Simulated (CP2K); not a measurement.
# Near-edge X-ray absorption of 1,3,4-thiadiazole by TDDFT

Wanted: line positions and strengths at the N K and S L₂,₃ edges of 1,3,4-thiadiazole.

Main program and level: CP2K 2026.2; linear-response TDDFT with core-valence separation, all-electron GAPW.

### Step 1. The structure

Bond lengths: C1–N2 1.316 Å, N2–N3 1.382 Å, N3–C4 1.316 Å, C1–S5 1.716 Å, C4–S5 1.716 Å, C1–H6 1.081 Å, C4–H7 1.081 Å. Angles: C1–N2–N3 111.9°, N2–C1–S5 114.7°, N2–C1–H6 122.6°, S5–C1–H6 122.8°, N2–N3–C4 111.9°, N3–C4–S5 114.7°, N3–C4–H7 122.6°, S5–C4–H7 122.8°, C1–S5–C4 87.0°.

### Step 2. Relaxing the start structure

The start structure is a rough guess, built from the bonding pattern.

The input, run.inp:

```
&GLOBAL
  PROJECT mol
  RUN_TYPE GEO_OPT
  PRINT_LEVEL LOW
  PREFERRED_DIAG_LIBRARY SCALAPACK
&END GLOBAL
&MOTION
  &GEO_OPT
    OPTIMIZER BFGS
    MAX_ITER 60
    MAX_FORCE 6.0E-4
    MAX_DR 6.0E-3
    RMS_DR 3.0E-3
  &END GEO_OPT
&END MOTION
&FORCE_EVAL
  &DFT
    BASIS_SET_FILE_NAME BASIS_MOLOPT_UZH
    POTENTIAL_FILE_NAME POTENTIAL_UZH
    CHARGE 0
    &MGRID
      CUTOFF 320
      REL_CUTOFF 40
    &END MGRID
    &SCF
      EPS_SCF 1.0E-6
      MAX_SCF 60
    &END SCF
    &XC
      &XC_FUNCTIONAL PBE
      &END XC_FUNCTIONAL
    &END XC
  &END DFT
  &SUBSYS
    &CELL
      ABC 12 12 12
      PERIODIC XYZ
    &END CELL
    &TOPOLOGY
      &CENTER_COORDINATES
      &END CENTER_COORDINATES
    &END TOPOLOGY
    &COORD
      C     1.171400    0.141900   -0.122000
      N     0.755600   -0.931700    0.515100
      N    -0.623300   -0.982800    0.591400
      C    -1.184900    0.054500    0.008500
      S    -0.081100    1.174100   -0.678600
      H     2.219000    0.355000   -0.281100
      H    -2.256600    0.189000   -0.033300
    &END COORD
    &KIND C
      BASIS_SET TZV2P-MOLOPT-PBE-GTH-q4
      POTENTIAL GTH-PBE-q4
    &END KIND
    &KIND N
      BASIS_SET TZV2P-MOLOPT-PBE-GTH-q5
      POTENTIAL GTH-PBE-q5
    &END KIND
    &KIND S
      BASIS_SET TZV2P-MOLOPT-PBE-GTH-q6
      POTENTIAL GTH-PBE-q6
    &END KIND
    &KIND H
      BASIS_SET TZV2P-MOLOPT-PBE-GTH-q1
      POTENTIAL GTH-PBE-q1
    &END KIND
  &END SUBSYS
&END FORCE_EVAL
```

The run is started by

```
OMP_NUM_THREADS=2 cp2k.psmp -i run.inp -o run.out
```

Numbers of over 12 decimals in the logs are rounded to 6 here.

What it wrote:

```text
 [... set-up and first SCF ...]
    15 DIIS/Diag.  0.28E-06    0.9     0.00000045       -42.6184031925 -3.80E-11
  *** SCF run converged in    15 steps ***
  Electronic density on regular grids:        -25.9999999999        0.0000000001
  Core density on regular grids:               25.9999999981       -0.0000000019
  Total charge density on r-space grids:       -0.0000000018
  Total charge density g-space grids:          -0.0000000018
  Overlap energy of the core charge distribution:               1.14278e-06
[...]
Total charge density on r-space grids:       -0.0000000017
  Total charge density g-space grids:          -0.0000000017
  Overlap energy of the core charge distribution:               1.03279e-06
  Self energy of the core charge distribution:               -103.343998
  Core Hamiltonian energy:                                     29.066131
  Hartree energy:                                              43.061002
  Exchange-correlation energy:                                -11.401974
  Total energy:                                               -42.618838
 ENERGY| Total FORCE_EVAL ( QS ) energy [hartree]            -42.618838
```

It took 3.9 min on 2 threads of Arm Neoverse V2, shared host; peak memory 0.98 GiB.

The optimisation converged. Bond lengths (Å): C1–N2 1.313, C1–S5 1.727, N2–N3 1.367, N3–C4 1.313, C4–S5 1.727, C–H 1.087.

### Step 3. N K edge, PBEh(45%), aug-cc-pVDZ

One atom of each bonding pattern is excited: N2 (bonded to C and N), counted 2 times.

The input, run.inp:

```
&GLOBAL
  PROJECT mol
  RUN_TYPE ENERGY
  PRINT_LEVEL LOW
  PREFERRED_DIAG_LIBRARY SCALAPACK
&END GLOBAL
&FORCE_EVAL
  &DFT
    BASIS_SET_FILE_NAME EMSL_BASIS_SETS
    POTENTIAL_FILE_NAME POTENTIAL
    AUTO_BASIS RI_XAS MEDIUM
    CHARGE 0
    &MGRID
      CUTOFF 300
      REL_CUTOFF 50
      NGRIDS 5
    &END MGRID
    &QS
      METHOD GAPW
    &END QS
    &POISSON
      PERIODIC NONE
      PSOLVER WAVELET
    &END POISSON
    &SCF
      SCF_GUESS ATOMIC
      EPS_SCF 1.0E-07
      MAX_SCF 60
    &END SCF
    &XC
      &XC_FUNCTIONAL
        &HYB_GGA_XC_PBEH
          _BETA 0.45
        &END HYB_GGA_XC_PBEH
      &END XC_FUNCTIONAL
      &HF
        FRACTION 0.45
        &MEMORY
          MAX_MEMORY 3600
        &END MEMORY
      &END HF
    &END XC
    &XAS_TDP
      &DONOR_STATES
        DEFINE_EXCITED BY_INDEX
        ATOM_LIST 2
        STATE_TYPES 1s
        N_SEARCH 9
        LOCALIZE
      &END DONOR_STATES
      TAMM_DANCOFF T
      N_EXCITED 30
      GRID N 150 200
      &KERNEL
        RI_REGION 3
        &XC_FUNCTIONAL
          &HYB_GGA_XC_PBEH
            _BETA 0.45
          &END HYB_GGA_XC_PBEH
        &END XC_FUNCTIONAL
        &EXACT_EXCHANGE
          FRACTION 0.45
        &END EXACT_EXCHANGE
      &END KERNEL
    &END XAS_TDP
    &LOCALIZE
    &END LOCALIZE
  &END DFT
  &SUBSYS
    &CELL
      ABC 13 13 13
      PERIODIC NONE
    &END CELL
    &TOPOLOGY
      &CENTER_COORDINATES
      &END CENTER_COORDINATES
    &END TOPOLOGY
    &COORD
      C     1.168661    0.171043   -0.126681
      N     0.776235   -0.908013    0.510077
      N    -0.585067   -0.996974    0.594005
      C    -1.187427    0.016662    0.016077
      S    -0.118616    1.177503   -0.685119
      H     2.214917    0.417321   -0.289816
      H    -2.268703    0.122457   -0.018542
    &END COORD
    &KIND C
      BASIS_SET aug-cc-pVDZ
      POTENTIAL ALL
    &END KIND
    &KIND N
      BASIS_SET aug-cc-pVDZ
      POTENTIAL ALL
    &END KIND
    &KIND S
      BASIS_SET aug-cc-pVDZ
      POTENTIAL ALL
    &END KIND
    &KIND H
      BASIS_SET aug-cc-pVDZ
      POTENTIAL ALL
    &END KIND
  &END SUBSYS
&END FORCE_EVAL
```

What it wrote:

```text
[banner, memory and clock lines left out]
 [... set-up lines ...]
 [... banner ...]
 TOTAL NUMBERS AND MAXIMUM NUMBERS
  Total number of            - Atomic kinds:                                   4
                             - Atoms:                                          7
                             - Shell sets:                                    50
                             - Shells:                                        57
                             - Primitive Cartesian functions:                106
                             - Cartesian basis functions:                    147
                             - Spherical basis functions:                    137
  Maximum angular momentum of the orbital basis functions:                     2
 SCF PARAMETERS         Density guess:                                    ATOMIC
                        max_scf:                                              60
                        max_scf_history:                                       0
                        max_diis:                                              4
                        eps_scf:                                        1.00E-07
                        eps_scf_history:                                0.00E+00
                        eps_diis:                                       1.00E-01
                        eps_eigval:                                     1.00E-05
                        level_shift [a.u.]:                             0.000000
                        Mixing method:                           DIRECT_P_MIXING
                        No outer SCF
 Extrapolation method: initial_guess
 Number of electrons:                                                         44
 Number of occupied orbitals:                                                 22
 Number of molecular orbitals:                                                22
 Number of orbital functions:                                                137
 Number of independent orbital functions:                                    137
 SCF WAVEFUNCTION OPTIMIZATION
  Step     Update method      Time    Convergence         Total energy    Change
     1 P_Mix/Diag. 0.40E+00    8.3     0.48650042      -586.2043522594 -5.86E+02
     2 P_Mix/Diag. 0.40E+00    2.0     0.30983397      -585.4739073260  7.30E-01
     3 P_Mix/Diag. 0.40E+00    2.0     0.19472606      -585.1371965843  3.37E-01
     4 P_Mix/Diag. 0.40E+00    2.0     0.12101018      -584.9721314727  1.65E-01
     5 P_Mix/Diag. 0.40E+00    2.0     0.07307934      -584.8867578519  8.54E-02
     6 DIIS/Diag.  0.41E-02    2.0     0.04502066      -584.8406208276  4.61E-02
     7 DIIS/Diag.  0.88E-03    2.0     0.00157927      -584.7790961394  6.15E-02
     8 DIIS/Diag.  0.80E-03    2.0     0.00084975      -584.7791002411 -4.10E-06
     9 DIIS/Diag.  0.87E-03    2.0     0.00064190      -584.7790998447  3.96E-07
    10 DIIS/Diag.  0.13E-03    1.9     0.00011186      -584.7791014782 -1.63E-06
    11 DIIS/Diag.  0.26E-04    1.9     0.00002296      -584.7791015290 -5.08E-08
    12 DIIS/Diag.  0.13E-04    2.1     0.00000704      -584.7791015298 -8.21E-10
    13 DIIS/Diag.  0.42E-05    2.0     0.00000341      -584.7791015303 -4.22E-10
    14 DIIS/Diag.  0.16E-05    2.0     0.00000154      -584.7791015303 -4.15E-11
    15 DIIS/Diag.  0.33E-06    2.0     0.00000017      -584.7791015303 -1.01E-11
    16 DIIS/Diag.  0.57E-07    2.0     0.00000008      -584.7791015303  5.68E-13
  *** SCF run converged in    16 steps ***
  Electronic density on regular grids:        -29.6247367389       14.3752632611
  Core density on regular grids:               44.0000000000       -0.0000000000
  Hard and soft densities (Lebedev):         -152.0028237513     -137.6275604660
  Total Rho_soft + Rho1_hard - Rho1_soft      -44.0000000242
  Total charge density (r-space):              -0.0000000242
  Total Rho_soft + Rho0_soft (g-space):         0.0000001087
  Overlap energy of the core charge distribution:               3.50381e-06
  Self energy of the core charge distribution:               -328.589087
  Core Hamiltonian energy:                                   -257.139064
  Hartree energy:                                             103.695636
  Exchange-correlation energy:                                 -8.607359
  Hartree-Fock Exchange energy:                               -22.148140
  GAPW| Exc from hard and soft atomic rho1:                   -19.952259
  GAPW| local Eh = 1 center integrals:                        -52.038832
  Total energy:                                              -584.779102
  !===========================================================================!
  !                              XAS TDP                                      !
  !    Starting TDDFPT driven X-rays absorption spectroscopy calculations     !
  !===========================================================================!
  # Create and initialize the XAS_TDP environment
 LOCALIZE| The spread relative to a set of orbitals is computed
 LOCALIZE| Orbitals to be localized: Those with index between          1 and        9
 LOCALIZE| Spread defined by the Berry phase operator
 LOCALIZE| Optimal unitary transformation generated by Jacobi algorithm
  XAS_TDP| Reference calculation: Restricted Closed-Shell Kohn-Sham
  XAS_TDP| Tamm-Dancoff Approximation (TDA): On
  XAS_TDP| Transition Dipole Representation: VELOCITY
  XAS_TDP| EPS_PGF_XAS: 1.0E-05 (= EPS_PGF_ORB)
  XAS_TDP| EPS_FILTER: 1.0E-10
  XAS_TDP| Radial Grid(s) Info: Kind,  na,  nr
                                   N, 150, 200
  XAS_TDP| RI Region's Radius:  3.00 Ang
  XAS_TDP| XC Kernel Functional(s) used for the kernel:
 [... set-up lines ...]
  XAS_TDP| Exact Exchange Kernel: Yes
  EXACT_EXCHANGE| Scale: 0.450
  EXACT_EXCHANGE| Potential : Coulomb
  EXACT_EXCHANGE| EPS_SCREENING: 1.0E-08
  XAS_TDP| Overlap matrix occupation:  1.00
  # Localizing core orbitals for better identification
    Spread Functional     sum_in -w_i ln(|z_in|^2)    sum_in w_i(1-|z_in|^2)
                          sum_in w_i(1-|z_in|^2)/n
    Initial Spread (Berry) :                10.6376809870        9.9007214887
                                             1.1000801654
    Localization by iterative Jacobi rotation
    Localization  for spin   1 converged in   2705 iterations
    Spread Functional     sum_in -w_i ln(|z_in|^2)    sum_in w_i(1-|z_in|^2)
                          sum_in w_i(1-|z_in|^2)/n
    Total Spread (Berry) :                   1.1453882956        1.1433362291
                                             0.1270373588
  # Diagonalize localized MOs wrt the KS matrix in the subspace of each excited
    atom for better donor state identification.
  # Assign the relevant subset of the    9  lowest energy MOs to excited atoms
                    Associated    Associated        Distance to   MO spread (Ang^2)
  Spin  MO index    atom index     atom kind    MO center (Ang)   -w_i ln(|z_ij|^2)
     1         3             2             N          2.009E-04           1.984E-02
  # Integrating the xc kernel on the atomic grids ...
      Excited atom, natoms in RI_REGION:
                 2                    6
  # Computing the RI 3-center Coulomb integrals ...
  # Computing the RI 3-center Exchange integrals for batch    1(/   1) of 1 atoms of kind: N
  # Start of calculations for donor state of type 1s for atom   2 of kind N
    The following localized MO(s) have been associated with the donor state(s)
    based on the overlap with the components of a minimal STO basis:
                                             Spin   MO index     overlap(sum)
                                                1          3          0.99224
    The next best overlap for spin 1 is 0.00000 for MO with index    1
    Mulliken population analysis retricted to the associated MO(s) yields:
                                                  Spin  MO index     charge
                                                     1         3      0.992
    Calculations done:
    First singlet XAS excitation energy (eV):                395.636771
  !===========================================================================!
  !     End of TDDFPT driven X-rays absorption spectroscopy calculations      !
  !===========================================================================!
 ENERGY| Total FORCE_EVAL ( QS ) energy [hartree]           -584.779102
```

Elapsed: 44 s, on 2 threads; peak memory 1.5 GiB; 71 s of CPU time.

137 basis functions. The leading line of an atom is its first one with 35 % of the strongest within 2.5 eV of its lowest line over the strength cut. The first lines with a strength over 0.0015, states within 0.01 eV together:

```csv
atom,energy (eV),states,"strength, one atom"
"N2 (bonded to C and N), 2 alike",395.64,1,0.0533
,398.43,1,0.0036
,399.44,1,0.0135
,400.87,1,0.0092
,401.54,1,0.0027
,401.64,1,0.0067
,402.83,1,0.0063
```

On this uncorrected scale the thresholds (GW2X ionisation energy less its shift, from the run below) lie at N2 401.8 eV; lines above them are discretised continuum.

Broadened with Gaussians of full width 0.5 eV, alike atoms added (oscillator strength per eV; rows of zeros left out):

```csv
E (eV),sum
395.00,0.002
395.25,0.038
395.50,0.162
395.75,0.173
396.00,0.047
396.25,0.003
398.00,0.002
398.25,0.009
398.50,0.013
398.75,0.005
399.00,0.006
399.25,0.034
399.50,0.049
399.75,0.018
400.00,0.003
400.25,0.005
400.50,0.010
400.75,0.030
401.00,0.031
401.25,0.018
401.50,0.032
401.75,0.029
402.00,0.009
402.25,0.005
402.50,0.011
402.75,0.035
403.00,0.047
403.25,0.033
403.50,0.030
403.75,0.022
404.00,0.025
404.25,0.032
404.50,0.042
404.75,0.048
405.00,0.035
405.25,0.021
405.50,0.014
405.75,0.021
406.00,0.045
406.25,0.032
406.50,0.010
406.75,0.007
407.00,0.028
407.25,0.056
407.50,0.032
407.75,0.005
408.00,0.001
408.25,0.002
```

### Step 4. GW2X correction, N K edge

Changed: GW2X switched on. The orbitals of the earlier run with this functional and basis are copied in, so most of the SCF is skipped.

run.inp: that of step 3 with these lines changed.

```diff
@@ -25,3 +25,3 @@
     &SCF
-      SCF_GUESS ATOMIC
+      SCF_GUESS RESTART
       EPS_SCF 1.0E-07
@@ -64,2 +64,4 @@
       &END KERNEL
+      &GW2X
+      &END GW2X
     &END XAS_TDP
```

What it wrote:

```text
 [... SCF ...]
 Total energy:                                              -584.779102
 [...]
  # Start of calculations for donor state of type 1s for atom   2 of kind N
    The following localized MO(s) have been associated with the donor state(s)
    based on the overlap with the components of a minimal STO basis:
                                             Spin   MO index     overlap(sum)
                                                1          3          0.99224
    The next best overlap for spin 1 is 0.00000 for MO with index    1
    Mulliken population analysis retricted to the associated MO(s) yields:
                                                  Spin  MO index     charge
                                                     1         3      0.992
    - GW2X correction for donor MO with spin  1 and MO index    3:
                             iteration                convergence (eV)
                                     1                       13.885225
                                     2                        4.016165
                                     3                        0.112931
                                     4                        0.000073
      Final GW2X shift for this donor MO (eV):   4.780264
    Calculations done:
    First singlet XAS excitation energy (eV):                400.417035
    Ionization potentials for XPS (GW2X):                    406.570591
  !===========================================================================!
  !     End of TDDFPT driven X-rays absorption spectroscopy calculations      !
  !===========================================================================!
 ENERGY| Total FORCE_EVAL ( QS ) energy [hartree]           -583.289432
```

Run time: 15 s. Hardware: 2 threads; peak memory 1.5 GiB; 24 s of CPU time.

The closing ENERGY line (-583.289 Ha) differs from the SCF total energy (-584.779 Ha); it is printed after the GW2X step and isn't used here.

Against PBEh(45%) in aug-cc-pVDZ, the leading line moves by +4.78 eV, to 400.42 eV.

```csv
atom,GW2X shift (eV),core ionisation energy (eV),leading line (eV),term value (eV)
N2,4.78,406.57,400.42,6.15
```

### Step 5. S L₂,₃ edge, PBEh(45%), aug-cc-pVDZ

One atom of each bonding pattern is excited: S5 (bonded to 2 C).

run.inp: that of step 4 with these lines changed.

```diff
@@ -25,3 +25,3 @@
     &SCF
-      SCF_GUESS RESTART
+      SCF_GUESS ATOMIC
       EPS_SCF 1.0E-07
@@ -29,2 +29,7 @@
     &END SCF
+    &RELATIVISTIC
+      METHOD ZORA
+      ZORA_TYPE MP
+      TRANSFORMATION ATOM
+    &END RELATIVISTIC
     &XC
@@ -45,4 +50,4 @@
         DEFINE_EXCITED BY_INDEX
-        ATOM_LIST 2
-        STATE_TYPES 1s
+        ATOM_LIST 5
+        STATE_TYPES 2p
         N_SEARCH 9
@@ -51,4 +56,7 @@
       TAMM_DANCOFF T
-      N_EXCITED 30
-      GRID N 150 200
+      N_EXCITED 16
+      EXCITATIONS RCS_SINGLET
+      EXCITATIONS RCS_TRIPLET
+      SOC
+      GRID S 150 200
       &KERNEL
@@ -64,4 +72,2 @@
       &END KERNEL
-      &GW2X
-      &END GW2X
     &END XAS_TDP
```

What it wrote:

```text
 [... SCF ...]
 Total energy:                                              -586.433980
 [...]
  # Start of calculations for donor state of type 2p for atom   5 of kind S
    The following localized MO(s) have been associated with the donor state(s)
    based on the overlap with the components of a minimal STO basis:
                                             Spin   MO index     overlap(sum)
                                                1          7          1.44286
[...]
1         9      1.000
    Calculations done:
    First singlet XAS excitation energy (eV):                164.677439
    First triplet XAS excitation energy (eV):                164.387081
    First SOC XAS excitation energy (eV):                    164.079716
  !===========================================================================!
  !     End of TDDFPT driven X-rays absorption spectroscopy calculations      !
  !===========================================================================!
 ENERGY| Total FORCE_EVAL ( QS ) energy [hartree]           -586.433980
```

Elapsed: 45 s, on 2 threads; peak memory 1.5 GiB; 73 s of CPU time.

137 basis functions. The leading line of an atom is its first one with 35 % of the strongest within 2.5 eV of its lowest line over the strength cut. The first lines with a strength over 0.0003, states within 0.01 eV together:

```csv
atom,energy (eV),states,"strength, one atom"
S5 (bonded to 2 C),164.46,1,0.0021
,164.79,1,0.0019
,165.37,2,0.0003
,165.53,2,0.0016
,165.92,1,0.0043
,166.82,4,0.0012
,166.84,1,0.0008
```

Broadened with Gaussians of full width 0.5 eV, alike atoms added (oscillator strength per eV; rows of zeros left out):

```csv
E (eV),sum
164.00,0.001
164.25,0.004
164.50,0.006
164.75,0.005
165.00,0.003
165.25,0.002
165.50,0.005
165.75,0.008
166.00,0.008
166.25,0.003
166.50,0.004
166.75,0.018
167.00,0.026
167.25,0.013
167.50,0.005
167.75,0.007
168.00,0.017
168.25,0.014
168.50,0.009
168.75,0.007
169.00,0.006
169.25,0.007
169.50,0.006
169.75,0.004
170.00,0.003
170.25,0.004
170.50,0.006
170.75,0.005
171.00,0.001
171.50,0.001
171.75,0.002
```

(Part 1 of 3 ends here.)

[Banner, clock and machine lines of the logs are left out without a mark of their own.]

[Logs are printed without paths, hosts, clocks, repeated set-up lines and the standing remarks that a program may print on its own settings, such as how far it seeks lower states.]

[Hosts, paths, dates, database ids (printed as entryN), source tags and the programs' standing remarks are cut or masked in the printed files.]
